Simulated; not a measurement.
## Slab bands of Cu(111)-(√3×√3)R30°-As surface alloy

Aim: the slab bands of Cu(111)-(√3×√3)R30°-As surface alloy, with their weight on the outer layers.

Calculated with an electronic-structure code; plane-wave DFT, PBEsol, built-in PAW, in the first sound run; inputs show where later runs differ.

This is a report of a sequence of runs, with most program output left out.

## (1) The structure

The cell holds 15 atoms: 14 Cu and 1 As. Cell: a = 4.421 Å, b = 4.421 Å, c = 26.937 Å, α = 90.0°, β = 90.0°, γ = 60.0°. Vacuum lies along c.

## (2) Relaxation

The structure is relaxed first, because levels and dipoles at a surface follow the positions of the outer atoms.

File input.yaml:

```yaml
crystal:
  lattice:
    - [4.4213289857, 0.0, 0.0]
    - [2.2106644929, 3.8289832201, 0.0]
    - [0.0, 0.0, 26.9369378871]
  atoms:
    - { symbol: Cu, position: [0.0, 0.33333333, 0.3341137006] }
    - { symbol: Cu, position: [0.33333333, 0.66666667, 0.3341137006] }
    - { symbol: Cu, position: [0.66666667, 0.0, 0.3341137006] }
    - { symbol: Cu, position: [0.0, 0.0, 0.4114882886] }
    - { symbol: Cu, position: [0.33333333, 0.33333333, 0.4114882886] }
    - { symbol: Cu, position: [0.66666667, 0.66666667, 0.4114882886] }
    - { symbol: Cu, position: [0.0, 0.66666667, 0.4888628766] }
    - { symbol: Cu, position: [0.33333333, 0.0, 0.4888628766] }
    - { symbol: Cu, position: [0.66666667, 0.33333333, 0.4888628766] }
    - { symbol: Cu, position: [0.0, 0.33333333, 0.5662374647] }
    - { symbol: Cu, position: [0.33333333, 0.66666667, 0.5662374647] }
    - { symbol: Cu, position: [0.66666667, 0.0, 0.5662374647] }
    - { symbol: Cu, position: [0.0, 0.0, 0.6436120527] }
    - { symbol: Cu, position: [0.33333333, 0.33333333, 0.6436120527] }
    - { symbol: As, position: [0.66666667, 0.66666667, 0.6658862994] }
kpoints:
  mp_grid: { grid: [12, 12, 1] }
hamiltonian:
  xc: pbesol
scf:
  occupations: { method: fermi_dirac, width: 0.1 }
  convergence: { dr2_threshold: 1.0e-08 }
efield:
  axis: 3
  dipole_correction: true
  ramp_position: 0.97
  ramp_width: 0.06
relax:
  f_tol: 0.01
  max_steps: 60
  constraints: [{ sites: [0, 1, 2, 3, 4, 5] }]
output:
  write_potential: true
  write_density: true
  volumetric_format: npy
```

Command:

```console
$ dft run input.yaml --threads 4 --pin off --max-ram 12288MiB --backend cpu --events-out ev --progress --plain --runs-dir out
```

Run time: 2.8 min. Hardware: 4 threads of Intel Xeon Platinum 8375C at 2.90GHz (Ice Lake), shared host; peak memory 2.3 GiB.

The steps of the relaxation:

```csv
step,energy less that of the first step (eV),largest force component (eV/Å)
1,0.0000,0.7959
2,-0.1387,0.5825
3,-0.2324,0.3136
4,-0.2689,0.0733
5,-0.2713,0.0057
```

The run keeps the 6 symmetry operations that it works with, so distortions that break them were not tested.

The atoms that moved most (Å):

```csv
atom,dx,dy,dz,length
As15,0.000,0.000,-0.588,0.588
Cu14,0.000,0.000,-0.117,0.117
Cu13,0.000,0.000,-0.117,0.117
Cu11,0.012,0.000,-0.103,0.104
Cu12,-0.006,-0.011,-0.103,0.104
Cu10,-0.006,0.011,-0.103,0.104
Cu7,0.011,0.000,-0.050,0.052
Cu9,-0.006,-0.010,-0.050,0.052
```

This step gave:

| Quantity | Value |
| --- | --- |
| energy at zero smearing | -97053.2515 eV |
| work function, upper face | 4.542 eV |
| work function, lower face | 4.944 eV |
| dipole along the normal | 0.03754 e·Å |
| step between the vacuum levels | -0.4012 eV |

The relaxation took 5 steps and lowered the energy by 0.27 eV; the largest force on the free atoms ends at 0.0057 eV/Å.

The work function of the upper face is 4.54 eV.

## (3) Bands and layer weights

Projections on the atoms tell how each level spreads over the atomic layers. In a slab this thin or layered, weight on the outer layers doesn't make a level a surface state.

File input.yaml:

```yaml
crystal:
  lattice:
    - [4.4213289857, 0.0, 0.0]
    - [2.2106644929, 3.8289832201, 0.0]
    - [0.0, 0.0, 26.9369378871]
  atoms:
    - { symbol: Cu, position: [1.7e-09, 0.3333333317, 0.3341137006] }
    - { symbol: Cu, position: [0.3333333317, 0.6666666667, 0.3341137006] }
    - { symbol: Cu, position: [0.6666666667, 1.7e-09, 0.3341137006] }
    - { symbol: Cu, position: [0.0, 0.0, 0.4114882886] }
    - { symbol: Cu, position: [0.3333333333, 0.3333333333, 0.4114882886] }
    - { symbol: Cu, position: [0.6666666667, 0.6666666667, 0.4114882886] }
    - { symbol: Cu, position: [0.0025495371, 0.6666666667, 0.4869921259] }
    - { symbol: Cu, position: [0.3307837962, 0.0025495371, 0.4869921259] }
    - { symbol: Cu, position: [0.6666666667, 0.3307837962, 0.4869921259] }
    - { symbol: Cu, position: [-0.0028126191, 0.3361459524, 0.5624052382] }
    - { symbol: Cu, position: [0.3361459524, 0.6666666667, 0.5624052382] }
    - { symbol: Cu, position: [0.6666666667, -0.0028126191, 0.5624052382] }
    - { symbol: Cu, position: [0.0, 0.0, 0.6392717481] }
    - { symbol: Cu, position: [0.3333333333, 0.3333333333, 0.6392717481] }
    - { symbol: As, position: [0.6666666667, 0.6666666667, 0.644054713] }
kpoints:
  mp_grid: { grid: [12, 12, 1] }
  band_path:
    path: [[0, 0, 0], [0.5, 0, 0], [0.66666667, 0.33333333, 0], [0, 0, 0]]
    npoints: 24
hamiltonian:
  xc: pbesol
scf:
  occupations: { method: fermi_dirac, width: 0.05 }
  convergence: { dr2_threshold: 1.0e-09 }
efield:
  axis: 3
  dipole_correction: true
  ramp_position: 0.97
  ramp_width: 0.06
output:
  fatbands: true
  dos: { projected: true, e_range: [-8, 5] }
  write_potential: true
  write_density: true
  volumetric_format: npy
  elf: true
```

Run time: 3.3 min. Hardware: 4 threads; peak memory 4.2 GiB.

This step gave:

```yaml
energy_at_zero_smearing: -97053.2535 eV
work_function_upper_face: 4.562 eV
work_function_lower_face: 4.958 eV
dipole_along_the_normal: 0.03707 e·Å
step_between_the_vacuum_levels: -0.3963 eV
```

The density of states has structure finer than the step of the table below, so its rows give means over 0.25 eV, whole bins alone (the curve runs from -8 to 2 eV). Peaks (eV: height): -3.280: 71.9, -3.050: 70.7, -2.920: 84.3, -2.360: 77.6, -1.710: 71.2, -1.610: 77.8, -1.480: 73.7.

Density of states against energy, zero at the Fermi level; means over each step:

energy (eV), density of states (states/eV a cell) and a bar:
```
    -7.75        1.6 
    -7.50        2.0 #
    -7.25        2.8 #
    -7.00        3.1 #
    -6.75        2.2 #
    -6.50        0.9 
    -6.25        6.6 ###
    -6.00        2.1 #
    -5.75        4.1 ##
    -5.50        6.4 ###
    -5.25        8.2 ####
    -5.00       12.4 ######
    -4.75       11.4 ######
    -4.50       19.8 ##########
    -4.25       32.1 #################
    -4.00       23.8 #############
    -3.75       29.1 ################
    -3.50       40.7 ######################
    -3.25       45.1 ########################
    -3.00       54.7 ##############################
    -2.75       42.7 #######################
    -2.50       45.5 #########################
    -2.25       49.0 ###########################
    -2.00       46.0 #########################
    -1.75       55.3 ##############################
    -1.50       43.4 #######################
    -1.25        9.7 #####
    -1.00        5.8 ###
    -0.75        6.5 ###
    -0.50        4.8 ##
    -0.25        5.5 ###
     0.00        4.9 ##
     0.25        4.2 ##
     0.50        5.5 ###
     0.75        4.7 ##
     1.00        4.4 ##
     1.25        2.2 #
     1.50        5.2 ##
     1.75        4.3 ##
```

Projected DOS per atom over height of the atomic layer and energy from the Fermi level. Layers: Cu3 Cu3 Cu3 Cu3 Cu2As from below.

Values in states/eV, 22 rows by 5 columns, each cell a mean:
```
0.17 0.17 0.16 0.17 0.22
0.14 0.15 0.12 0.12 0.13
0.23 0.21 0.16 0.18 0.24
0.25 0.21 0.19 0.22 0.38
0.30 0.26 0.27 0.23 0.29
0.31 0.26 0.27 0.27 0.38
0.41 0.32 0.37 0.34 0.45
3.20 2.48 1.84 1.12 0.66
4.85 3.57 3.77 3.51 1.42
3.71 2.74 2.98 3.50 3.28
4.68 3.50 3.18 2.85 2.33
1.98 2.69 3.02 3.23 3.25
1.70 2.28 2.24 2.54 1.90
1.12 2.36 2.30 2.31 1.56
0.53 1.29 1.22 1.26 0.56
0.40 0.79 0.96 0.95 0.80
0.24 0.29 0.39 0.46 0.47
0.16 0.21 0.25 0.25 0.28
0.14 0.17 0.23 0.19 0.33
0.08 0.20 0.11 0.20 0.30
0.08 0.15 0.13 0.23 0.18
0.06 0.13 0.13 0.11 0.04
```
Columns: height of the atomic layer (Å) from 9 to 17.3; rows upwards: energy from the Fermi level (eV) from -7.96 to 1.95.

Electronic bands along the path, in eV, zero at the Fermi level:

```
  point  band 138  band 139  band 140  band 141  band 142  band 143  band 144  band 145
      Γ     -0.42      0.60      0.60      2.39      2.39      3.19      3.20      3.32
halfway     -0.81     -0.17      0.25      0.46      0.71      1.18      1.70      1.88
      M     -1.27     -0.88     -0.49     -0.49      0.14      0.50      0.95      1.32
halfway     -1.36     -1.22     -0.88     -0.60     -0.42      0.38      0.90      1.48
      K     -1.52     -1.50     -1.50     -0.75     -0.12     -0.12      0.81      1.97
halfway     -0.72     -0.21     -0.19      0.36      0.48      0.90      1.59      1.79
      Γ     -0.42      0.60      0.60      2.39      2.39      3.19      3.20      3.32
```

Electrostatic potential energy in the ca plane at fractional y = 0.667, with atoms of Cu and As within 0.2 Å of it. With pseudopotentials it is smooth inside the atoms' cores, unlike the true potential.

Ten even steps from '0' (-48 eV) to '9' (8 eV), each cell a mean:
```
99999999830027999999988899999999999999999999
99987578874368998999866679999999999999999999
99962026898889999998768768999999999999999999
99840004899999999998689977999999999999999999
99850005899999998998679967999999999999999999
68874347999999875688766668999999999999999999
15898889999999730158887789999999999999999999
03899999999998500038999999999999999999999999
03899999999999610048999999999999999999999999
47999999986678853479998999999999999999999999
89999999841037988899999999999999999999999999
99999999720016999999999999999999999999999999
```
Columns run along c (16.0 Å, from fractional 0.34 to 0.94 of the cell; values clipped at the 3rd and 97th percentile), rows up along a (4.4 Å). Atoms in or near the plane, at fractional coordinates: Cu at (0.41, 0.67), Cu at (0.49, 0.00), Cu at (0.56, 0.34), As at (0.64, 0.67).

Valence density in the ca plane at fractional y = 0.667, with atoms of Cu and As within 0.2 Å of it. It is the smooth field of the valence electrons, not physical close to the nuclei.

Ten steps, logarithmic in the rise over the least value, from '0' (0 e/Å³) to '9' (49 e/Å³), each cell a mean:
```
00000000147852000000001100000000000000000000
00011211123421000000112210000000000000000000
00025752111100000001136521000000000000000000
00137973100000000001258741000000000000000000
00136873100000000001257631000000000000000000
21013431000000012211124320000000000000000000
63101110000000147631111110000000000000000000
84100000000001269841000000000000000000000000
74100000000001258731000000000000000000000000
31000000012211124310000000000000000000000000
10000000136641011100000000000000000000000000
00000000159962000000000000000000000000000000
```
Columns run along c (16.0 Å, from fractional 0.34 to 0.94 of the cell), rows up along a (4.4 Å). Atoms in or near the plane, at fractional coordinates: Cu at (0.41, 0.67), Cu at (0.49, 0.00), Cu at (0.56, 0.34), As at (0.64, 0.67).

ELF in the ca plane at fractional y = 0.667, with atoms of Cu and As within 0.2 Å of it. It is the smooth field of the valence electrons, not physical close to the nuclei.

Ten even steps from '0' (0.00) to '9' (0.84), each cell a mean:
```
22222223226732232222345665310000000000000000
22222222222222322224566777631000000000000000
33223532222222222235654578752000000000000000
33225962233322222346632368852000000000000000
23224742233222222236642378852000000000000000
22222322232222222224666688741000000000000000
42222222222232235422466776421000000000000000
73233322222332249722344543210000000000000000
62233222222232237522233332110000000000000000
22222223222222222222222222100000000000000000
22222233224422222222222222100000000000000000
32222333238942233222233332110000000000000000
```
Columns run along c (16.0 Å, from fractional 0.34 to 0.94 of the cell), rows up along a (4.4 Å). Atoms in or near the plane, at fractional coordinates: Cu at (0.41, 0.67), Cu at (0.49, 0.00), Cu at (0.56, 0.34), As at (0.64, 0.67).

The work function of the upper face is 4.56 eV.

## (4) With spin-orbit coupling

This step: plane-wave DFT, PBE, fully relativistic PAW with spin-orbit coupling.

Heavy atoms split their bands by spin-orbit coupling, so the bands are run again with fully relativistic files.

input.yaml: that of step 3 with these lines changed.

```diff
@@ -21,12 +21,11 @@
     - { symbol: As, position: [0.6666666667, 0.6666666667, 0.644054713] }
-kpoints:
-  mp_grid: { grid: [12, 12, 1] }
-  band_path:
-    path: [[0, 0, 0], [0.5, 0, 0], [0.66666667, 0.33333333, 0], [0, 0, 0]]
-    npoints: 24
 hamiltonian:
-  xc: pbesol
+  xc: pbe
+  pseudopotentials: { kind: paw_fr }
+magnetization:
+  noncollinear: true
+  spin_orbit: true
 scf:
   occupations: { method: fermi_dirac, width: 0.05 }
-  convergence: { dr2_threshold: 1.0e-09 }
+  convergence: { dr2_threshold: 1.0e-08 }
 efield:
@@ -38,3 +37,2 @@
   fatbands: true
-  dos: { projected: true, e_range: [-8, 5] }
   write_potential: true
@@ -42,2 +40,6 @@
   volumetric_format: npy
-  elf: true
+kpoints:
+  mp_grid: { grid: [12, 12, 1] }
+  band_path:
+    path: [[0, 0, 0], [0.5, 0, 0], [0.66666667, 0.33333333, 0], [0, 0, 0]]
+    npoints: 14
```

The job ended after 21 min (4 threads; peak memory 11 GiB).

This step gave:

```
energy at zero smearing        : -97611.7428 eV
work function, upper face      : 4.446 eV
work function, lower face      : 4.836 eV
dipole along the normal        : 0.03646 e·Å
step between the vacuum levels : -0.3897 eV
```

The electronic bands at the labelled points (eV, zero at the Fermi level):

```csv
point,band 279,band 280,band 281,band 282,band 283,band 284,band 285,band 286
Γ,0.58,0.58,2.38,2.38,2.43,2.43,3.19,3.19
halfway,0.25,0.27,0.45,0.46,0.70,0.72,1.18,1.18
M,-0.49,-0.49,-0.48,-0.48,0.14,0.14,0.50,0.50
halfway,-0.89,-0.88,-0.59,-0.59,-0.42,-0.41,0.37,0.37
K,-1.49,-1.48,-0.75,-0.75,-0.13,-0.13,-0.13,-0.11
halfway,-0.19,-0.19,0.35,0.37,0.48,0.48,0.88,0.90
Γ,0.58,0.58,2.38,2.38,2.43,2.43,3.19,3.19
```

The work function of the upper face is 4.45 eV.

## (5) Close to the zone centre

A Rashba splitting shows at small k, so a short path out of the zone centre is sampled finely.

input.yaml: that of step 4 with these lines changed.

```diff
@@ -42,4 +42,2 @@
   mp_grid: { grid: [12, 12, 1] }
-  band_path:
-    path: [[0, 0, 0], [0.5, 0, 0], [0.66666667, 0.33333333, 0], [0, 0, 0]]
-    npoints: 14
+  band_path: { path: [[0, 0, 0], [0.1828, 0, 0]], npoints: 30 }
```

Elapsed: 17 min, on 4 threads; peak memory 11 GiB; 68 min of CPU time.

Electronic bands along the path, in eV, zero at the Fermi level:

```
  point  band 273  band 274  band 275  band 276  band 277  band 278  band 279  band 280
      Γ     -0.64     -0.64     -0.41     -0.41      0.58      0.58      0.58      0.58
halfway     -0.66     -0.65     -0.36     -0.33      0.23      0.24      0.54      0.57
    end     -1.11     -1.08     -0.40     -0.38      0.12      0.14      0.48      0.50
```

The levels on this short path go into the next step.

## (6) Spin splitting

This step: plane-wave DFT, PBE, fully relativistic PAW with spin-orbit coupling; spin splitting near the zone centre.

Levels that meet at the zone centre are followed outwards; a split that grows in proportion to k gives the Rashba parameter as ΔE/2k.

This step gave:

| Quantity | Value |
| --- | --- |
| largest split over 2k that stays linear in k | 0.3600 eV Å |

(Part 1 of 2 ends here.)

[Logs are printed without paths, hosts, clocks, repeated set-up lines and the standing remarks that a program may print on its own settings, such as how far it seeks lower states.]

[Hosts, paths, dates, database ids (printed as entryN), source tags and the programs' standing remarks are cut or masked in the printed files.]

[Maps of the electrostatic potential energy from the program leave out the sawtooth potential of an applied field or a dipole correction, so their vacuum need not be flat; planar profiles and work functions include it.]

[The density of states shown here was stored with 400 of the rows of the run's finer table, so its peaks can read low, often by over a quarter, or be missed, and its means over a window can be off by a tenth or more.]
